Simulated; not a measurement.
# From LDA to G0W0: SrCl2 (fluorite (111) film, 2 layers), part 2 of 2

How far does one-shot GW move the LDA gap of SrCl2 (fluorite (111) film, 2 layers)?

LDA, then G0W0 on it, plane waves, PAW. Known limits of the many-body steps: not at the basis limit; coarse mesh for a sheet; no spin-orbit coupling.

So far. Step 3 (Bands along the symmetry lines): The gap is indirect, with the least direct gap 0.26 eV higher. Step 4 (The quasiparticle correction): The gap on the mesh goes from 5.05 eV to 7.92 eV, a correction of +2.86 eV. Between the two edge states, bare exchange in place of the xc potential would open the gap by 8.02 eV, and correlation takes back 5.15 eV. The start differs from the 5.01 eV found before because this mesh misses an edge.

### Step 5. What spin-orbit coupling does to the gap

Spin-orbit coupling can split or shift the edges; a non-collinear run measures by how much.

This step: DFT, LDA with spin-orbit coupling, plane waves, PAW.

Contents of input.yaml:

```yaml
crystal:
  lattice:
    - [4.9332718803, 0.0, 0.0]
    - [-2.4666359402, 4.2723387721, 0.0]
    - [0.0, 0.0, 34.6]
  atoms:
    - { symbol: Cl, position: [0.6666666667, 0.3333333333, 0.5283983779] }
    - { symbol: Sr, position: [0.0, 0.0, 0.5542290887] }
    - { symbol: Cl, position: [0.3333333333, 0.6666666667, 0.5823571795] }
    - { symbol: Cl, position: [0.3333333333, 0.6666666667, 0.4176428205] }
    - { symbol: Sr, position: [0.6666666667, 0.3333333333, 0.4457709113] }
    - { symbol: Cl, position: [0.0, 0.0, 0.4716016221] }
  periodic: [true, true, false]
kpoints:
  mp_grid: { grid: [6, 6, 1] }
  band_path:
    path: [[0.0, 0.0, 0.0], [0.5, 0.0, 0.0], [0.3333333333, 0.3333333333, 0.0]]
    npoints: 1
hamiltonian:
  xc: lda
scf:
  occupations: { method: fixed }
  n_extra_bands: 12
magnetization:
  noncollinear: true
  spin_orbit: true
output:
  eigenvalues: true
  forces: true
  stress: true
```

Run with:

```
dft run input.yaml --threads 4 --pin off --max-ram 17510MiB --backend cpu --events-out ev --progress --plain --runs-dir out
```

Numbers of over 12 decimals in the logs are rounded to 6 here.

What it wrote:

```text
[...]
non-collinear run that drives no moment, with spin-orbit: no starting moment large enough to seed its density (crystal.atoms[].spin), no starting occupations that ask for one, no magnetisation constraint and no magnetic field, so the semilocal B_xc is pinned to zero
Crystal: 6 atoms, lattice volume = 729.251 Å³
Basis set: ecut = 420 eV, 14269 PW (Γ)
Bands: 60, of which v1, the nominal top of the filled ones, is band 48 counted from 1 (47 counted from 0)
Symmetry: 12 space group operations + 12 with time reversal
[...]
k-points: 7 of 36
Projection manifold: j_resolved (fully-relativistic pseudo-atomic orbitals)
[...]
SCF iter   1: F=—  HF=-11081.409168 eV  |F-HF|=—  |Δ(HF+E_count)|=         —  Δρ=1.27e-2  dr2=2.80e0  dr2_m=0.00e0 (ungated)  ethr=3.10e-3  |M|=0.00e0 ∫|m|=0.00e0 μB  |m|>n=0.0e0 m-floor=0.0e0 τ_xc=0.0e0  β_m=0.30  ⟨swp⟩=12.4  Hψ=1207  notcnv=0  defer=72
[...]
spin=Noncollinear: Resta preconditioning applied to the charge; magnetization (m_x, m_y, m_z) channels mix plain (no charge-response kernel on spin).
SCF iter   2: F=—  HF=-11080.656646 eV  |F-HF|=—  |Δ(HF+E_count)|=   7.53e-1  Δρ=6.15e-3  dr2=6.39e-1  dr2_m=0.00e0 (ungated)  ethr=3.10e-3  |M|=0.00e0 ∫|m|=0.00e0 μB  |m|>n=0.0e0 m-floor=0.0e0 τ_xc=0.0e0  β_m=0.42  ⟨swp⟩=5.6  Hψ=445  notcnv=0  defer=60
[...]
SCF iter   8: F=-11080.513600 eV  HF=-11080.513600 eV  |F-HF|=7.41e-9  |Δ(HF+E_count)|=   2.86e-7  Δρ=3.19e-6  dr2=3.98e-8  dr2_m=0.00e0 (ungated)  ethr=2.08e-10  |M|=0.00e0 ∫|m|=0.00e0 μB  |m|>n=0.0e0 m-floor=0.0e0 τ_xc=0.0e0  ⟨swp⟩=30.6  Hψ=2566  notcnv=0
SCF 1 converged in 8 iterations: F = -11080.513600 eV  dr2 = 3.98e-8
[...]
SCF converged after 8 iterations
Magnetization: |M| = 0.0000 μB,  M = (+0.0000, +0.0000, +0.0000) μB
Absolute magnetization: 0.0000 μB (∫|m|)
  site 0: m = (+0.0000, +0.0000, +0.0000) μB, |m| = 0.0000 μB  (R = 1.18 Å)
  site 1: m = (+0.0000, +0.0000, +0.0000) μB, |m| = 0.0000 μB  (R = 1.18 Å)
  site 2: m = (+0.0000, +0.0000, +0.0000) μB, |m| = 0.0000 μB  (R = 1.24 Å)
  site 3: m = (+0.0000, +0.0000, +0.0000) μB, |m| = 0.0000 μB  (R = 1.24 Å)
  site 4: m = (+0.0000, +0.0000, +0.0000) μB, |m| = 0.0000 μB  (R = 1.18 Å)
  site 5: m = (+0.0000, +0.0000, +0.0000) μB, |m| = 0.0000 μB  (R = 1.18 Å)
Free energy (F): -11080.513600 eV
[...]
Internal energy: -11080.513600 eV  (E = F + TS)
E sigma→0 (E₀):  -11080.513600 eV
Fermi energy:    -7.184742 eV
[...]
--- Forces (eV/Å), atoms counted from 1 ---
  atom   1  Cl    -0.00000000     0.00000000    -0.00108103
  atom   2  Sr     0.00000000     0.00000000    -0.00089970
  atom   3  Cl    -0.00000000    -0.00000000    -0.00056094
  atom   4  Cl     0.00000000     0.00000000     0.00056094
  atom   5  Sr    -0.00000000    -0.00000000     0.00089970
  atom   6  Cl    -0.00000000    -0.00000000     0.00108103
  max |Σ_I F_I| component: 4.05e-18 eV/Å
--- 2D stress c σ (N/m, compression-positive) ---
       -2.978802       0.000000       0.000000
       -0.000000      -2.978802      -0.000000
        0.000000       0.000000       0.000000
  P = ½ c Tr σ = -2.9788 N/m
--- Band table (eV; the first three rows and the last of 7) ---
  k-point 0: bands = [... 44 lower, -7.4717, -7.4717, -7.3946, -7.3946, -2.1766, -2.1766, -1.4734 (-1.4734°), -1.4734 (-1.4734°), ... 8 higher]
  k-point 1: bands = [... 44 lower, -7.4462, -7.4462, -7.3991, -7.3991, -1.7789, -1.7789, -1.3329 (-1.3329°), -1.3329 (-1.3329°), ... 8 higher]
  k-point 2: bands = [... 44 lower, -7.4448, -7.4448, -7.2370, -7.2370, -1.4425, -1.4425, -1.0501 (-1.0501°), -1.0501 (-1.0501°), ... 8 higher]
  k-point 6: bands = [... 44 lower, -7.4557, -7.4557, -7.2272, -7.2272, -1.2473, -1.2473, -0.8638, -0.8638, ... 8 higher]
  ° read free of the cell's end (the report's vacuum.weakly_bound_levels)
```

The job ended after 40 s (4 threads of Arm Neoverse V1, shared host; peak memory 2.4 GiB; 2.6 min of CPU time).

Numbers from this step:

| Property | Result |
| --- | --- |
| gap | 5.008 eV |
| valence top at | M |
| conduction bottom at | Γ |
| least direct gap | 5.218 eV |
| cell height | 34.6 Å |
| thickness between outer atoms | 5.699 Å |
| ionisation potential (top face) | 7.185 eV |
| electron affinity (top face) | 2.177 eV |

The gap is that of LDA.

With spin-orbit coupling the LDA gap goes from 5.010 eV to 5.008 eV, a change of −0.001 eV, read at the same corners and edge points and on the mesh. Added to the G0W0 gap, 7.872 eV (7.915 eV on the mesh, less 0.043 eV for edges off it), it gives 7.871 eV.

### Step 6. Results

```json
{
  "LDA gap": "5.01 eV, indirect",
  "G0W0 gap on the mesh": "7.92 eV, from k = (0.333, 0.333, 0.000) to k = Γ",
  "G0W0 gap over the zone (rigid shift)": "7.87 eV",
  "with the spin-orbit change": "7.87 eV",
  "GW settings": "3×3×1 mesh, 867 empty bands, screening to 65 eV",
  "known limits": "not at the basis limit; coarse mesh for a sheet"
}
```

What this shows: G0W0 changes the gap by +2.86 eV, from 5.05 eV to 7.92 eV on the mesh: the valence edge shifts by −1.59 eV and the conduction edge by +1.27 eV on the run's own scale; in a sheet such absolute shifts are far from their band limit. Z is 0.80 and 0.88 at the edges, as usual for well-defined quasiparticles. The GW step took 4 min, about 23 times the 10 s of the LDA step. The run is at finite bands, cutoff and mesh; with a second rung (381 bands and 36 eV gave 7.76 eV, 891 bands and 65 eV 7.92 eV), a line in one over the bands estimates the limit at 8.03 eV on this mesh. In a film the band edges may be surface states, so its gap need not approach the bulk's. At these cutoffs the gaps of films stand short of the band limit, often by tenths of an eV, while the trend with thickness is less touched. The mesh in the plane is coarse for a sheet; gap and any exciton binding can still move on denser ones.

[Paths, hosts, dates, memory and timing lines, banners, echoed tables and standing remarks are left out of the program output.]

[Logs are printed without paths, hosts, clocks, repeated set-up lines and the standing remarks that a program may print on its own settings, such as how far it seeks lower states.]

[Runs of the session that timed out or met a known fault of the program may be left out.]

[Cells called generated may have been cut or substituted from an entry of the Crystallography Open Database or the Materials Project.]

[Hosts, paths, dates, database ids (printed as entryN), source tags and the programs' standing remarks are cut or masked in the printed files.]
